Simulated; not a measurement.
**(GaAs)3(MgSe)1 [001] superlattice, started as zinc blende: from the cell to its phonons**

It takes space group Pmm2 (No. 25, orthorhombic). Conventional cell: a = 4.017 Å, b = 4.079 Å, c = 11.601 Å, α = 90.00°, β = 90.00°, γ = 90.00°. Nearest to As lie 4 Ga at 2.43 to 2.49 Å. Nearest to As lie 2 Ga at 2.42 Å and 2 Mg at 2.52 Å. Nearest to Ga lie 2 As at 2.43 Å and 2 Se at 2.51 Å. Nearest to Ga lie 4 As at 2.43 to 2.49 Å. Ga has 4 As at 2.42 to 2.49 Å nearest. Farther neighbours and most contacts between anions are not listed.

```yaml
method: DFT PBEsol, scalar-relativistic, plane waves, PAW
program: unnamed code
settings_of_one_run: cutoff 420 eV, 12×12×4 k-mesh, Methfessel-Paxton occupations, smearing width 0.2 eV
cost: 4 runs, 7.3 min in all on 8 threads of Intel Xeon 6975P-C (Granite Rapids), shared host (the runs of this entry)
notes: The structure was built from a prototype and need not be the compound’s stable phase. With no gap, or one that is small against the smearing, the frequencies hang on the k mesh and the smearing, most of all near Kohn anomalies. A semilocal functional can close a gap that the real compound would have, so the metallic treatment may be an artefact of the level. The starting cell was built on a prototype and not taken from a measurement, so the phase need not exist. These are harmonic frequencies at zero temperature: anharmonic shifts, linewidths and thermal expansion are left out.
space_group_after_relaxation_within_0p01_a: Pmm2
volume_per_atom: 23.8 Å³
electronic_character: no gap on this mesh
highest_optical_mode_at_the_zone_centre_no_lo_to_term: 328 cm⁻¹
lowest_optical_zone_centre_mode: 50.4 cm⁻¹
imaginary_modes_at_gamma_the_only_wavevector_solved: none
```

The structure is stable against zone-centre distortions, since no mode there is imaginary; other wavevectors were not solved, so zone-boundary instabilities are untested. The optical modes at Γ span 50 to 328 cm⁻¹.

[Logs are printed without paths, hosts, clocks, repeated set-up lines and the standing remarks that a program may print on its own settings, such as how far it seeks lower states.]

[Hosts, paths, dates, database ids (printed as entryN), source tags and the programs' standing remarks are cut or masked in the printed files.]
